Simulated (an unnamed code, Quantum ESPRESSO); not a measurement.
# TmMg (Pm-3m): zone-centre phonons, part 2 of 3

Wanted: the vibrations of TmMg (Pm-3m) at Γ, by two programs.

Quantum ESPRESSO 7.5; DFT PBEsol, scalar-relativistic, plane waves, PseudoDojo norm-conserving, 4f in core pseudopotentials.

So far. Step 2 (A first look): No gap opens on this mesh, so smearing is kept; the start stands at -2.1 GPa. Step 5 (Ground state): The cell stands at -0.023 GPa, close enough for phonons. The relaxed cell has a = 3.688 Å (conventional setting).

**6. Zone-centre response**

At q = 0 one unit cell holds all displacements; symmetry groups them into irreducible representations that are solved one by one. With smeared occupations no response to a homogeneous field can be asked.

Input file ph.in:

```
phonons
&inputph
   prefix = 'x'
   outdir = './tmp'
   fildyn = 'g.dyn'
   tr2_ph = 1.0d-18
   alpha_mix(1) = 0.4
   nmix_ph = 8
/
0.000000000000 0.000000000000 0.000000000000
```

Started as:

```sh
OMP_NUM_THREADS=1 mpirun -n 4 ph.x -nk 4 -in ph.in > ph.out
```

Log:

```text
[banners, grids, parts of the stress and lines that vanish by symmetry left out]
[banner, memory and clock lines left out]
Program PHONON v.7.5

     ./tmp/x.save/

     IMPORTANT: XC functional enforced from input :
     Exchange-correlation= PBESOL
                           (   1   4  10   8   0   0   0)
     Any further DFT definition will be discarded
     Please, verify this is what you really want

     G-vector sticks info

     Reading collected, re-writing distributed wavefunctions in ./tmp/

     Number and degeneracy of irreps per q-point
       N         xq(1)         xq(2)         xq(3)   N irreps
       1   0.000000000   0.000000000   0.000000000       2
        3   3

     Calculation of q =    0.0000000   0.0000000   0.0000000

     phonons

     bravais-lattice index     =            1
     lattice parameter (alat)  =       6.9689  a.u.
     unit-cell volume          =     338.4527 (a.u.)^3
     number of atoms/cell      =            2
     number of atomic types    =            2
     kinetic-energy cut-off    =      76.0000  Ry
     charge density cut-off    =     304.0000  Ry
     convergence threshold     =      1.0E-18
     beta                      =       0.4000
     number of iterations used =            8
     Exchange-correlation= PBESOL
                           (   1   4  10   8   0   0   0)

     celldm(1)=    6.96893  celldm(2)=    0.00000  celldm(3)=    0.00000
     celldm(4)=    0.00000  celldm(5)=    0.00000  celldm(6)=    0.00000

     crystal axes: (cart. coord. in units of alat)
               a(1) = (  1.0000  0.0000  0.0000 )
               a(2) = (  0.0000  1.0000  0.0000 )
               a(3) = (  0.0000  0.0000  1.0000 )

     reciprocal axes: (cart. coord. in units 2 pi/alat)
               b(1) = (  1.0000  0.0000  0.0000 )
               b(2) = (  0.0000  1.0000  0.0000 )
               b(3) = (  0.0000  0.0000  1.0000 )

     Atoms inside the unit cell:

     Cartesian axes

     site n.  atom      mass           positions (alat units)
        1  Tm    168.9342   tau(    1) = (    0.50000    0.50000    0.50000  )
        2  Mg     24.3050   tau(    2) = (    0.00000    0.00000    0.00000  )

     Computing dynamical matrix for
                    q = (   0.0000000   0.0000000   0.0000000 )

     49 Sym.Ops. (with q -> -q+G )

     G cutoff =  373.9778  (  30215 G-vectors)     FFT grid: ( 40, 40, 40)

     number of k points=    35  Marzari-Vanderbilt smearing, width (Ry)=  0.0200
                       cart. coord. in units 2pi/alat
        k(    1) = (   0.0000000   0.0000000   0.0000000), wk =   0.0039062
        k(    2) = (   0.0000000   0.0000000   0.1250000), wk =   0.0234375
        k(    3) = (   0.0000000   0.0000000   0.2500000), wk =   0.0234375
        [... further k-points left out ...]

     PseudoPot. # 1 for Tm read from file:
     ./pseudo/Tm.upf
     Pseudo is Norm-conserving + core correction, Zval = 11.0
     Using radial grid of 1946 points,  7 beta functions with:
                l(1) =   0
                l(2) =   0
                l(3) =   1
                l(4) =   1
                l(5) =   2
                l(6) =   2
                l(7) =   3

     PseudoPot. # 2 for Mg read from file:
     ./pseudo/Mg.upf
     Pseudo is Norm-conserving, Zval = 10.0
     Using radial grid of 1510 points,  4 beta functions with:
                l(1) =   0
                l(2) =   0
                l(3) =   1
                l(4) =   1

     Mode symmetry, O_h (m-3m)  point group:

     Atomic displacements:
     There are    2 irreducible representations

     Representation     1      3 modes -  To be done

     Representation     2      3 modes -  To be done

     Alpha used in Ewald sum =   2.8000

     Representation #   1 modes #   1   2   3

     Self-consistent Calculation
      iter #   1   av.it.:   6.6
      thresh= 1.000E-02 alpha_mix =  0.400 |ddv_scf|^2 =  2.395E-06
      iter #   2   av.it.:  10.7
      thresh= 1.547E-04 alpha_mix =  0.400 |ddv_scf|^2 =  2.520E-07
      iter #   3   av.it.:  11.0
      thresh= 5.020E-05 alpha_mix =  0.400 |ddv_scf|^2 =  1.421E-08
      iter #   4   av.it.:  11.7
      thresh= 1.192E-05 alpha_mix =  0.400 |ddv_scf|^2 =  3.613E-10
      iter #   5   av.it.:  12.0
      thresh= 1.901E-06 alpha_mix =  0.400 |ddv_scf|^2 =  1.074E-11
      iter #   6   av.it.:  11.2
      thresh= 3.276E-07 alpha_mix =  0.400 |ddv_scf|^2 =  1.118E-12
      iter #   7   av.it.:  11.8
      thresh= 1.057E-07 alpha_mix =  0.400 |ddv_scf|^2 =  3.872E-15
      iter #   8   av.it.:  12.1
      thresh= 6.223E-09 alpha_mix =  0.400 |ddv_scf|^2 =  2.171E-17
      iter #   9   av.it.:  12.0
      thresh= 4.659E-10 alpha_mix =  0.400 |ddv_scf|^2 =  1.478E-18
      iter #  10   av.it.:  11.6
      thresh= 1.216E-10 alpha_mix =  0.400 |ddv_scf|^2 =  5.720E-21

     End of self-consistent calculation

     Convergence has been achieved

     Representation #   2 modes #   4   5   6

     Self-consistent Calculation
      iter #   1   av.it.:   5.8
      thresh= 1.000E-02 alpha_mix =  0.400 |ddv_scf|^2 =  1.001E-06
      iter #   2   av.it.:  10.7
      thresh= 1.001E-04 alpha_mix =  0.400 |ddv_scf|^2 =  4.216E-08
      iter #   3   av.it.:  10.6
      thresh= 2.053E-05 alpha_mix =  0.400 |ddv_scf|^2 =  1.599E-09
      iter #   4   av.it.:  11.8
      thresh= 3.999E-06 alpha_mix =  0.400 |ddv_scf|^2 =  2.993E-11
      iter #   5   av.it.:  12.0
      thresh= 5.471E-07 alpha_mix =  0.400 |ddv_scf|^2 =  7.287E-13
      iter #   6   av.it.:  11.6
      thresh= 8.536E-08 alpha_mix =  0.400 |ddv_scf|^2 =  1.404E-13
      iter #   7   av.it.:  11.8
      thresh= 3.747E-08 alpha_mix =  0.400 |ddv_scf|^2 =  1.413E-15
      iter #   8   av.it.:  11.9
      thresh= 3.759E-09 alpha_mix =  0.400 |ddv_scf|^2 =  1.121E-17
      iter #   9   av.it.:  11.4
      thresh= 3.348E-10 alpha_mix =  0.400 |ddv_scf|^2 =  2.354E-18
      iter #  10   av.it.:  11.6
      thresh= 1.534E-10 alpha_mix =  0.400 |ddv_scf|^2 =  5.117E-21

     End of self-consistent calculation

     Convergence has been achieved

     Number of q in the star =    1
     List of q in the star:
          1   0.000000000   0.000000000   0.000000000

     Diagonalizing the dynamical matrix

     q = (    0.000000000   0.000000000   0.000000000 )

 **************************************************************************
     freq (    1) =       0.542737 [THz] =      18.103774 [cm-1]
     freq (    2) =       0.542737 [THz] =      18.103774 [cm-1]
     freq (    3) =       0.542737 [THz] =      18.103774 [cm-1]
     freq (    4) =       7.079063 [THz] =     236.132126 [cm-1]
     freq (    5) =       7.079063 [THz] =     236.132126 [cm-1]
     freq (    6) =       7.079063 [THz] =     236.132126 [cm-1]
 **************************************************************************

     Mode symmetry, O_h (m-3m)  point group:

     freq (   1-   3) =         18.1  [cm-1]   --> T_1u G_15  G_4- I
     freq (   4-   6) =        236.1  [cm-1]   --> T_1u G_15  G_4- I
```

Hardware: 4 MPI ranks of Arm Neoverse V1, shared host.

Numbers from this step:

| Item | Value |
| --- | --- |
| largest acoustic frequency at the zone centre before the sum rule | 18.1 cm⁻¹ |
| highest optical zone-centre mode (no LO-TO term) | 236.1 cm⁻¹ |
| lowest optical zone-centre mode | 236.1 cm⁻¹ |

The acoustic modes at Γ come out as far as 18.1 cm⁻¹ from zero, where they should vanish, a sizeable error of basis and grid or of the response kernel of this functional.

**7. Modes with the sum rule**

A rigid shift of the crystal must cost nothing, but grids and finite bases break this; the acoustic sum rule is imposed before the matrix is diagonalised again.

Input file dynmat.in:

```
&input
   fildyn = 'g.dyn'
   asr = 'simple'
   fileig = 'dynmat.eig'
/
```

Started as:

```sh
dynmat.x -in dynmat.in > dynmat.out
```

Log:

```text
[banner, memory and clock lines left out]
Program DYNMAT v.7.5

     Reading Dynamical Matrix from file g.dyn
     ...Force constants read
     ...epsilon and Z* not read (not found on file)
     A direction for q was not specified:TO-LO splitting will be absent

     Polarizability (A^3 units)
     multiply by 1.000000 for Clausius-Mossotti correction
         0.000000    0.000000    0.000000
         0.000000    0.000000    0.000000
         0.000000    0.000000    0.000000

     IR activities are in (D/A)^2/amu units

# mode   [cm-1]    [THz]      IR
    1     -0.00   -0.0000    0.0000
    2     -0.00   -0.0000    0.0000
    3      0.00    0.0000    0.0000
    4    230.86    6.9209    0.0000
    5    230.86    6.9209    0.0000
    6    230.86    6.9209    0.0000
```

This step gave:

```
highest optical zone-centre mode (no LO-TO term) : 230.9 cm⁻¹
lowest optical zone-centre mode                  : 230.9 cm⁻¹
```

Unit eigenvectors of the mass-weighted matrix after the sum rule; no LO-TO term. The modes at Γ (shares of kinetic energy by element, %):

```tsv
mode	frequency (cm⁻¹)	symmetry	Tm %	Mg %
1	0.0	acoustic	87	13
2	0.0	acoustic	87	13
3	0.0	acoustic	87	13
4	230.9	T1u	13	87
5	230.9	T1u	13	87
6	230.9	T1u	13	87
```

Displacements in mode 6 (230.9 cm⁻¹), the largest set to 1:
```
Tm1  0.00  0.00 -0.14
Mg2  0.00  0.00  1.00
```

The rule also moves an optical mode by 5.3 cm⁻¹.

**8. Sum rules set otherwise: a sum rule for molecules or wires on a crystal**

This rule also removes rotations, which suits molecules and not a crystal; it is tried to see the harm.

Input file dynmat.in:

```
&input
   fildyn = 'g.dyn'
   asr = 'zero-dim'
   fileig = 'dynmat.eig'
/
```

Started as:

```sh
dynmat.x -in dynmat.in > dynmat.out
```

Log:

```text
[banner, memory and clock lines left out]
Program DYNMAT v.7.5

     Reading Dynamical Matrix from file g.dyn
     ...Force constants read
     ...epsilon and Z* not read (not found on file)
     Acoustic Sum Rule: || Z*(ASR) - Z*(orig)|| =    0.000000E+00
     Acoustic Sum Rule: ||dyn(ASR) - dyn(orig)||=    2.460950E-01
     A direction for q was not specified:TO-LO splitting will be absent

     Polarizability (A^3 units)
     multiply by 1.000000 for Clausius-Mossotti correction
         0.000000    0.000000    0.000000
         0.000000    0.000000    0.000000
         0.000000    0.000000    0.000000

     IR activities are in (D/A)^2/amu units

# mode   [cm-1]    [THz]      IR
    1     -0.00   -0.0000    0.0000
    2     -0.00   -0.0000    0.0000
    3     -0.00   -0.0000    0.0000
    4     -0.00   -0.0000    0.0000
    5      0.00    0.0000    0.0000
    6    232.54    6.9714    0.0000
```

The run ended normally, but on settings that are not sound.

The fault: a sum rule for molecules or wires on a crystal; 2 optical modes are projected out to zero frequency, as if they were rotations.

For a crystal the rule has to be 'simple' or 'crystal'.

Zone-centre frequencies as printed; negative means imaginary. Modes:

```tsv
mode	frequency (cm⁻¹)
1	0
2	0
3	0
4	0
5	0
6	232.5
```

**9. Sum rules set otherwise (asr no)**

Without the rule the raw error of the acoustic modes shows.

Input file dynmat.in:

```
&input
   fildyn = 'g.dyn'
   asr = 'no'
   fileig = 'dynmat.eig'
/
```

Started as:

```sh
dynmat.x -in dynmat.in > dynmat.out
```

Log:

```text
[banner, memory and clock lines left out]
Program DYNMAT v.7.5

     Reading Dynamical Matrix from file g.dyn
     ...Force constants read
     ...epsilon and Z* not read (not found on file)
     A direction for q was not specified:TO-LO splitting will be absent

     Polarizability (A^3 units)
     multiply by 1.000000 for Clausius-Mossotti correction
         0.000000    0.000000    0.000000
         0.000000    0.000000    0.000000
         0.000000    0.000000    0.000000

     IR activities are in (D/A)^2/amu units

# mode   [cm-1]    [THz]      IR
    1     18.10    0.5427    0.0000
    2     18.10    0.5427    0.0000
    3     18.10    0.5427    0.0000
    4    236.13    7.0791    0.0000
    5    236.13    7.0791    0.0000
    6    236.13    7.0791    0.0000
```

Read from the output:

```
highest optical zone-centre mode (no LO-TO term) : 236.1 cm⁻¹
lowest optical zone-centre mode                  : 236.1 cm⁻¹
```

Zone-centre frequencies as printed; negative means imaginary. Modes:

```tsv
mode	frequency (cm⁻¹)
1	18.1
2	18.1
3	18.1
4	236.1
5	236.1
6	236.1
```

Against the first rule no mode moves by more than 18.2 cm⁻¹.

(Part 2 of 3 ends here.)

[Host names and launcher messages were left out of these logs when they were recorded.]

[Logs are printed without paths, hosts, clocks, repeated set-up lines and the standing remarks that a program may print on its own settings, such as how far it seeks lower states.]

[Hosts, paths, dates, database ids (printed as entryN), source tags and the programs' standing remarks are cut or masked in the printed files.]
